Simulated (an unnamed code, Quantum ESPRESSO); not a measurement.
# Charging honeycomb GaN, 2 layers, AB stacking, part 2 of 5

How does the Fermi level of honeycomb GaN, 2 layers, AB stacking move as charge is added against a counter-electrode?

Quantum ESPRESSO 7.5; plane-wave DFT, LDA, GBRV ultrasoft pseudopotentials; geometry by the unnamed code with PAW datasets.

So far: Starting point; Relaxation with the unnamed code.

## (3) Ground state: charge -0.0268 e

ESM with bc3 puts vacuum below and a metal electrode at the cell's upper end, z = c/2, which holds the counter charge and sets the zero of potential. tot_charge counts missing electrons, so a negative value adds electrons. The energies and forces that the log prints for charged cells are not used here.

Level of this step: plane-wave DFT, LDA, GBRV ultrasoft pseudopotentials (Quantum ESPRESSO 7.5).

q0.in reads:

```
&control
  prefix = 'q0'
  outdir = './out'
  pseudo_dir = './pseudo'
  calculation = 'scf'
  tprnfor = .true.
/
&system
  ibrav = 0
  nat = 4
  ntyp = 2
  ecutwfc = 40
  ecutrho = 200
  occupations = 'smearing'
  smearing = 'fd'
  degauss = 0.004
  assume_isolated = 'esm'
  esm_bc = 'bc3'
  tot_charge = -0.0268
/
&electrons
  conv_thr = 1e-08
  mixing_beta = 0.4
  electron_maxstep = 120
  mixing_mode = 'local-TF'
/
ATOMIC_SPECIES
  N   14.0070  n_lda_v1.2.uspp.F.UPF
  Ga  69.7230  ga_lda_v1.4.uspp.F.UPF
CELL_PARAMETERS angstrom
  3.21154230724036 0.00000000000000 0.00000000000000
  -1.60577115362018 2.78127722339864 -0.00000000000000
  0.00000000000000 0.00000000000000 19.30000000000000
ATOMIC_POSITIONS crystal
  N   0.666666666667 0.333333333333 0.023657608637
  Ga  0.333333333333 0.666666666667 0.024335957646
  N   -0.000000000000 -0.000000000000 0.183596277374
  Ga  0.666666666667 0.333333333333 0.181690770637
K_POINTS automatic
  24 24 1 0 0 0
```

The run is started by

```
> OMP_NUM_THREADS=1 mpirun -n 4 pw.x -nk 4 -in q0.in > q0.out
```

The log of the run:

```text
Program PWSCF v.7.5 starts
[citation notice left out]

     Parallel version (MPI & OpenMP), running on       4 processor cores
     Number of MPI processes:                 4
     Threads/MPI process:                     1

     MPI processes distributed on     1 nodes
[...]
Current dimensions of program PWSCF are:
     Max number of different atomic species (ntypx) = 10
     Max number of k-points (npk) =  40000
     Max angular momentum in pseudopotentials (lmaxx) =  4
     Message from routine setup:
     using ibrav=0 with symmetry is DISCOURAGED, use correct ibrav instead

     K-points division:     npool     =       4
     Subspace diagonalization in iterative solution of the eigenvalue problem:
     a serial algorithm will be used

     G-vector sticks info
     --------------------
     sticks:   dense  smooth     PW     G-vecs:    dense   smooth      PW
     Sum         511     409    121                55695    39699    6777

     Using Slab Decomposition

     bravais-lattice index     =            0
     lattice parameter (alat)  =       6.0689  a.u.
     unit-cell volume          =    1163.3539 (a.u.)^3
     number of atoms/cell      =            4
     number of atomic types    =            2
     number of electrons       =        48.03
     number of Kohn-Sham states=           29
     kinetic-energy cutoff     =      40.0000  Ry
     charge density cutoff     =     200.0000  Ry
     scf convergence threshold =      1.0E-08
     mixing beta               =       0.4000
     number of iterations used =            8  local-TF  mixing
     Exchange-correlation=  SLA  PZ   NOGX NOGC
                           (   1   1   0   0   0   0   0)

     Effective Screening Medium Method
     =================================
     Boundary Conditions: Vacuum-Slab-Metal
     total charge in unit cell        =  -0.0268
     grid points for fit at edges     =        4

     celldm(1)=   6.068935  celldm(2)=   0.000000  celldm(3)=   0.000000
     celldm(4)=   0.000000  celldm(5)=   0.000000  celldm(6)=   0.000000

     crystal axes: (cart. coord. in units of alat)
               a(1) = (   1.000000   0.000000   0.000000 )
               a(2) = (  -0.500000   0.866025  -0.000000 )
               a(3) = (   0.000000   0.000000   6.009574 )

     reciprocal axes: (cart. coord. in units 2 pi/alat)
               b(1) = (  1.000000  0.577350 -0.000000 )
               b(2) = (  0.000000  1.154701  0.000000 )
               b(3) = ( -0.000000  0.000000  0.166401 )

     PseudoPot. # 1 for N  read from file:
     ./pseudo/n_lda_v1.2.uspp.F.UPF
     Pseudo is Ultrasoft + core correction, Zval =  5.0
     Generated by new atomic code, or converted to UPF format
     Using radial grid of  729 points,  4 beta functions with:
                l(1) =   0
                l(2) =   0
                l(3) =   1
                l(4) =   1
     Q(r) pseudized with  8 coefficients,  rinner =    0.900   0.900   0.900

     PseudoPot. # 2 for Ga read from file:
     ./pseudo/ga_lda_v1.4.uspp.F.UPF
     Pseudo is Ultrasoft + core correction, Zval = 19.0
     Generated by new atomic code, or converted to UPF format
     Using radial grid of  871 points,  6 beta functions with:
                l(1) =   0
                l(2) =   0
                l(3) =   1
                l(4) =   1
                l(5) =   2
                l(6) =   2
     Q(r) pseudized with  8 coefficients,  rinner =    1.250   1.250   1.250
                                                       1.250   1.250

     atomic species   valence    mass     pseudopotential
     N                 5.00    14.00700     N ( 1.00)
     Ga               19.00    69.72300     Ga( 1.00)

      6 Sym. Ops. (no inversion) found

   Cartesian axes

     site n.     atom                  positions (alat units)
         1        N      tau(   1) = (   0.5000000   0.2886751   0.1421721  )
         2        Ga     tau(   2) = (  -0.0000000   0.5773503   0.1462487  )
         3        N      tau(   3) = (   0.0000000   0.0000000   1.1033353  )
         4        Ga     tau(   4) = (   0.5000000   0.2886751   1.0918841  )

     number of k points=    61  Fermi-Dirac smearing, width (Ry)=  0.0040
                       cart. coord. in units 2pi/alat
        k(    1) = (   0.0000000   0.0000000   0.0000000), wk =   0.0034722
        k(    2) = (   0.0000000   0.0481125   0.0000000), wk =   0.0208333
        k(    3) = (   0.0000000   0.0962250   0.0000000), wk =   0.0208333
        k(    4) = (   0.0000000   0.1443376   0.0000000), wk =   0.0208333
        k(    5) = (   0.0000000   0.1924501   0.0000000), wk =   0.0208333
        k(    6) = (   0.0000000   0.2405626   0.0000000), wk =   0.0208333
        k(    7) = (   0.0000000   0.2886751   0.0000000), wk =   0.0208333
        k(    8) = (   0.0000000   0.3367877   0.0000000), wk =   0.0208333
        k(    9) = (   0.0000000   0.3849002   0.0000000), wk =   0.0208333
        k(   10) = (   0.0000000   0.4330127   0.0000000), wk =   0.0208333
[...]
k(   61) = (   0.3333333   0.5773503   0.0000000), wk =   0.0069444

     Dense  grid:    55695 G-vectors     FFT dimensions: (  27,  27, 180)

     Smooth grid:    39699 G-vectors     FFT dimensions: (  25,  25, 150)

     Check: negative core charge=   -0.000001

     Initial potential from superposition of free atoms

     starting charge      46.0000, renormalised to      48.0268

     negative rho (up, down):  2.774E-03 0.000E+00
     Starting wfcs are   32 randomized atomic wfcs

     Self-consistent Calculation

     iteration #  1     ecut=    40.00 Ry     beta= 0.40
     Davidson diagonalization with overlap
     ethr =  1.00E-02,  avg # of iterations =  6.6

     negative rho (up, down):  1.049E-02 0.000E+00

     total energy              =    -870.21186299 Ry
     estimated scf accuracy    <      10.07140639 Ry

     iteration #  2     ecut=    40.00 Ry     beta= 0.40
[...]
negative rho (up, down):  2.569E-02 0.000E+00

[...]
total energy              =    -869.71841417 Ry
     estimated scf accuracy    <       2.53685593 Ry

     iteration #  3     ecut=    40.00 Ry     beta= 0.40
[...]
negative rho (up, down):  3.919E-02 0.000E+00

[...]
c_bands:  2 eigenvalues not converged
     c_bands:  1 eigenvalues not converged
     c_bands:  2 eigenvalues not converged
     c_bands:  1 eigenvalues not converged
     c_bands:  2 eigenvalues not converged
[...]
negative rho (up, down):  1.031E-02 0.000E+00

[...]
total energy              =    -870.30214004 Ry
     estimated scf accuracy    <       0.00192047 Ry

     iteration # 12     ecut=    40.00 Ry     beta= 0.40
[...]
c_bands:  1 eigenvalues not converged
     c_bands:  1 eigenvalues not converged
     c_bands:  1 eigenvalues not converged
     c_bands:  1 eigenvalues not converged
     c_bands:  1 eigenvalues not converged
     c_bands:  1 eigenvalues not converged
     c_bands:  1 eigenvalues not converged
     c_bands:  1 eigenvalues not converged
     c_bands:  1 eigenvalues not converged
     c_bands:  1 eigenvalues not converged
[...]
negative rho (up, down):  7.822E-03 0.000E+00

[...]
total energy              =    -870.30151081 Ry
     estimated scf accuracy    <       0.00065668 Ry

     iteration # 13     ecut=    40.00 Ry     beta= 0.40
[...]
c_bands:  1 eigenvalues not converged
     c_bands:  1 eigenvalues not converged
     c_bands:  1 eigenvalues not converged
     c_bands:  1 eigenvalues not converged
     c_bands:  1 eigenvalues not converged
     c_bands:  1 eigenvalues not converged
     c_bands:  1 eigenvalues not converged
     c_bands:  1 eigenvalues not converged
     c_bands:  1 eigenvalues not converged
[...]
negative rho (up, down):  8.482E-03 0.000E+00

[...]
total energy              =    -870.30173662 Ry
     estimated scf accuracy    <       0.00044114 Ry

     iteration # 14     ecut=    40.00 Ry     beta= 0.40
[...]
c_bands:  1 eigenvalues not converged
     c_bands:  1 eigenvalues not converged
[...]
negative rho (up, down):  8.020E-03 0.000E+00

[...]
total energy              =    -870.30168543 Ry
     estimated scf accuracy    <       0.00064991 Ry

[...]
iteration # 25     ecut=    40.00 Ry     beta= 0.40
[...]
c_bands:  1 eigenvalues not converged
     c_bands:  1 eigenvalues not converged
[...]
negative rho (up, down):  5.628E-04 0.000E+00

[...]
total energy              =    -870.29799134 Ry
     estimated scf accuracy    <       0.00000976 Ry

     iteration # 26     ecut=    40.00 Ry     beta= 0.40
[...]
negative rho (up, down):  4.105E-04 0.000E+00

[...]
total energy              =    -870.29796012 Ry
     estimated scf accuracy    <       0.00000159 Ry

     iteration # 27     ecut=    40.00 Ry     beta= 0.40
[...]
negative rho (up, down):  3.644E-04 0.000E+00

[...]
total energy              =    -870.29798468 Ry
     estimated scf accuracy    <       0.00000259 Ry

     iteration # 28     ecut=    40.00 Ry     beta= 0.40
[...]
negative rho (up, down):  3.445E-04 0.000E+00

[...]
total energy              =    -870.29799471 Ry
     estimated scf accuracy    <       0.00000084 Ry

     iteration # 29     ecut=    40.00 Ry     beta= 0.40
[...]
negative rho (up, down):  3.348E-04 0.000E+00

[...]
total energy              =    -870.29796265 Ry
     estimated scf accuracy    <       0.00000039 Ry

     iteration # 30     ecut=    40.00 Ry     beta= 0.40
[...]
negative rho (up, down):  3.556E-04 0.000E+00

[...]
total energy              =    -870.29793510 Ry
     estimated scf accuracy    <       0.00000002 Ry

     iteration # 31     ecut=    40.00 Ry     beta= 0.40
[...]
c_bands:  1 eigenvalues not converged
[...]
negative rho (up, down):  3.524E-04 0.000E+00

[...]
total energy              =    -870.29792254 Ry
     estimated scf accuracy    <       0.00000001 Ry

     iteration # 32     ecut=    40.00 Ry     beta= 0.40
[...]
negative rho (up, down):  3.603E-04 0.000E+00

[...]
End of self-consistent calculation

          k = 0.0000 0.0000 0.0000 (  4861 PWs)   bands (ev):

   -95.9971 -95.8123 -95.8123 -95.6361 -95.4631 -95.4631 -18.7696 -18.4004
   -17.0502 -17.0502 -16.7213 -16.7213 -16.7039 -16.7039 -16.3660 -16.3660
   -16.0490 -15.5677  -7.0445  -5.0743  -3.9283  -3.9283  -3.5761  -3.5761
    -1.5345  -0.2500   0.9602   1.6960   2.2847

          k = 0.0000 0.0481 0.0000 (  4919 PWs)   bands (ev):

   -95.9971 -95.8126 -95.8125 -95.6362 -95.4634 -95.4633 -18.7559 -18.3872
   -17.0498 -17.0453 -16.7233 -16.7211 -16.7036 -16.6996 -16.3684 -16.3664
   -16.0404 -15.5593  -7.0161  -5.0601  -4.0893  -3.9660  -3.7461  -3.6125
    -1.3844  -0.1453   1.0028   1.7353   2.3115

          k = 0.0000 0.0962 0.0000 (  4945 PWs)   bands (ev):

   -95.9972 -95.8128 -95.8126 -95.6362 -95.4636 -95.4634 -18.7162 -18.3489
   -17.0479 -17.0308 -16.7295 -16.7213 -16.7018 -16.6857 -16.3754 -16.3673
   -16.0142 -15.5336  -6.9324  -5.0399  -4.4906  -4.1560  -4.0746  -3.7174
    -1.0375   0.1117   1.1291   1.8509   2.3878

          k = 0.0000 0.1443 0.0000 (  4929 PWs)   bands (ev):

   -95.9971 -95.8128 -95.8126 -95.6361 -95.4635 -95.4634 -18.6544 -18.2893
   -17.0432 -17.0075 -16.7396 -16.7224 -16.6967 -16.6628 -16.3861 -16.3688
   -15.9690 -15.4892  -6.7995  -5.2363  -4.9048  -4.5731  -4.2418  -3.8793
    -0.6269   0.4199   1.3307   2.0337   2.5039

          k = 0.0000 0.1925 0.0000 (  4941 PWs)   bands (ev):

   -95.9972 -95.8129 -95.8126 -95.6362 -95.4637 -95.4634 -18.5769 -18.2143
   -17.0337 -16.9769 -16.7528 -16.7242 -16.6865 -16.6323 -16.3998 -16.3707
   -15.9022 -15.4240  -6.6400  -5.8118  -5.4210  -4.5864  -4.4505  -4.0819
    -0.2135   0.7157   1.5805   2.2462   2.6474

          k = 0.0000 0.2406 0.0000 (  4941 PWs)   bands (ev):

   -95.9971 -95.8131 -95.8127 -95.6361 -95.4638 -95.4635 -18.4918 -18.1319
   -17.0178 -16.9407 -16.7680 -16.7264 -16.6693 -16.5962 -16.4152 -16.3729
   -15.8103 -15.3352  -6.6414  -6.3929  -5.9135  -4.6822  -4.4361  -4.3076
     0.1793   0.9739   1.8312   2.4126   2.8385

[...]
the Fermi energy is    -1.2336 ev

!    total energy              =    -870.29792864 Ry
     estimated scf accuracy    <          7.1E-09 Ry
     smearing contrib. (-TS)   =      -0.00006512 Ry
     internal energy E=F+TS    =    -870.29786351 Ry

     The total energy is F=E-TS. E is the sum of the following terms:
     one-electron contribution =  -23925.69353016 Ry
     hartree contribution      =   11963.22242512 Ry
     xc contribution           =    -106.17492560 Ry
     ewald contribution        =   11198.34816713 Ry

     convergence has been achieved in  32 iterations

     negative rho (up, down):  3.603E-04 0.000E+00

     Forces acting on atoms (cartesian axes, Ry/au):

     atom    1 type  1   force =     0.00000000    0.00000000    0.00484123
     atom    2 type  2   force =     0.00000000    0.00000000   -0.00032016
     atom    3 type  1   force =     0.00000000    0.00000000    0.00248265
     atom    4 type  2   force =     0.00000000   -0.00000000   -0.00669501

     Total force =     0.008633     Total SCF correction =     0.000079

[...]
=------------------------------------------------------------------------------=
   JOB DONE.
=------------------------------------------------------------------------------=
[...]
```

Numbers from this step:

| Property | Result |
| --- | --- |
| Fermi energy | -1.234 eV |
| vacuum line at the lower end of the cell, over the Fermi level | 3.415 eV |
| slope of the potential above | -0.5433 eV/Å |
| vacuum line at the upper end of the cell, over the Fermi level | 1.234 eV |

Electrostatic potential energy of an electron; zero at the Fermi level. The potential energy, planar mean by z:

z (Å), potential energy, planar mean (eV) and a bar from the least value:
```
     -9.5        3.4 ##############################
     -9.0        3.4 ##############################
     -8.5        3.4 ##############################
     -8.0        3.4 ##############################
     -7.5        3.4 ##############################
     -7.0        3.4 ##############################
     -6.5        3.4 ##############################
     -6.0        3.4 ##############################
     -5.5        3.4 ##############################
     -5.0        3.4 ##############################
     -4.5        3.4 ##############################
     -4.0        3.4 ##############################
     -3.5        3.4 ##############################
     -3.0        3.4 ##############################
     -2.5        3.4 ##############################
     -2.0        3.4 ##############################
     -1.5        3.2 ##############################
     -1.0        2.7 #############################
     -0.5        0.2 ##########################
      0.0      -10.1 ##############
      0.5      -21.2 
      1.0       -8.0 ################
      1.5        0.8 ###########################
      2.0        2.3 #############################
      2.5        0.8 ###########################
      3.0       -8.1 ################
      3.5      -20.9 
      4.0       -9.4 ##############
      4.5        0.9 ###########################
      5.0        2.9 #############################
      5.5        3.3 ##############################
      6.0        3.2 ##############################
      6.5        2.9 #############################
      7.0        2.7 #############################
      7.5        2.4 #############################
      8.0        2.1 ############################
      8.5        1.9 ############################
      9.0        1.6 ############################
      9.5        1.3 ###########################
```

The run needed 32 iterations to bring the estimated error under 1e-08 Ry.

Inside the slab this potential holds the local part of the pseudopotentials, which can be repulsive at the nuclei; only its value in the vacuum has a meaning of its own.

Gauss's law asks for a slope of 180.95 q/A = -0.543 eV/Å in the gap; the run gives -0.543.

## (4) Self-consistent run: charge -0.0134 e

The charge is stepped; where the run before has converged, its density is the start.

q1.in, as its differences from the input of step 3:

```diff
@@ -1,3 +1,3 @@
 &control
-  prefix = 'q0'
+  prefix = 'q1'
   outdir = './out'
@@ -18,3 +18,3 @@
   esm_bc = 'bc3'
-  tot_charge = -0.0268
+  tot_charge = -0.0134
 /
@@ -25,2 +25,3 @@
   mixing_mode = 'local-TF'
+  startingpot = 'file'
 /
```

The run is started by

```
> cp -r out/q0.save out/q1.save
> OMP_NUM_THREADS=1 mpirun -n 4 pw.x -nk 4 -in q1.in > q1.out
```

The log of the run:

```text
[banner, memory and clock lines left out]
Program PWSCF v.7.5 starts
[...]
Message from routine setup:
[...]
number of electrons       =        48.01
     number of Kohn-Sham states=           29
     kinetic-energy cutoff     =      40.0000  Ry
     charge density cutoff     =     200.0000  Ry
[...]
number of k points=    61  Fermi-Dirac smearing, width (Ry)=  0.0040
[...]
Dense  grid:    55695 G-vectors     FFT dimensions: (  27,  27, 180)
[...]
The initial density is read from file :
[...]
negative rho (up, down):  3.602E-04 0.000E+00
     Starting wfcs are   32 randomized atomic wfcs
[...]
negative rho (up, down):  2.755E-04 0.000E+00
[...]
estimated scf accuracy    <       0.00235969 Ry
[...]
negative rho (up, down):  1.457E-04 0.000E+00
[...]
estimated scf accuracy    <       0.00164142 Ry
[...]
negative rho (up, down):  1.286E-04 0.000E+00
[...]
estimated scf accuracy    <       0.00041833 Ry
[...]
negative rho (up, down):  1.267E-04 0.000E+00
[...]
estimated scf accuracy    <       0.00017810 Ry
[...]
negative rho (up, down):  9.837E-05 0.000E+00
[...]
estimated scf accuracy    <       0.00009764 Ry
[...]
negative rho (up, down):  1.094E-04 0.000E+00
[...]
estimated scf accuracy    <       0.00001461 Ry
[...]
negative rho (up, down):  2.120E-04 0.000E+00
[...]
estimated scf accuracy    <       0.00000552 Ry
[...]
negative rho (up, down):  2.381E-04 0.000E+00
[...]
estimated scf accuracy    <       0.00000607 Ry
[...]
negative rho (up, down):  3.288E-04 0.000E+00
[...]
estimated scf accuracy    <       0.00000279 Ry
[...]
negative rho (up, down):  3.432E-04 0.000E+00
[...]
estimated scf accuracy    <       0.00000183 Ry
[...]
negative rho (up, down):  3.741E-04 0.000E+00
[...]
estimated scf accuracy    <       0.00000114 Ry
[...]
negative rho (up, down):  3.769E-04 0.000E+00
[...]
estimated scf accuracy    <       0.00000011 Ry
[...]
negative rho (up, down):  3.865E-04 0.000E+00
[...]
estimated scf accuracy    <       0.00000007 Ry
[...]
negative rho (up, down):  3.955E-04 0.000E+00
[...]
estimated scf accuracy    <       0.00000002 Ry
[...]
negative rho (up, down):  3.891E-04 0.000E+00
[...]
the Fermi energy is    -2.6919 ev
!    total energy              =    -870.29594182 Ry
     estimated scf accuracy    <          6.8E-09 Ry
     smearing contrib. (-TS)   =      -0.00006668 Ry
     internal energy E=F+TS    =    -870.29587514 Ry
[...]
one-electron contribution =  -23921.04410285 Ry
     hartree contribution      =   11958.56911623 Ry
     xc contribution           =    -106.16905565 Ry
     ewald contribution        =   11198.34816713 Ry
     convergence has been achieved in  15 iterations
     negative rho (up, down):  3.891E-04 0.000E+00
[...]
Total force =     0.005605     Total SCF correction =     0.000666
[...]
```

Read from the output:

```
Fermi energy                                                   : -2.692 eV
vacuum line at the lower end of the cell, over the Fermi level : 3.492 eV
slope of the potential above                                   : -0.2717 eV/Å
vacuum line at the upper end of the cell, over the Fermi level : 2.692 eV
```

The electrode's potential over the Fermi level goes from 1.234 to 2.692 eV, the far face's from 3.415 to 3.492 eV.

(Part 2 of 5 ends here.)

[Logs are printed without paths, hosts, clocks, repeated set-up lines and the standing remarks that a program may print on its own settings, such as how far it seeks lower states.]

[Hosts, paths, dates, database ids (printed as entryN), source tags and the programs' standing remarks are cut or masked in the printed files.]

[Maps of the electrostatic potential energy from the unnamed code leave out the sawtooth potential of an applied field or a dipole correction, so their vacuum need not be flat; planar profiles and work functions include it.]
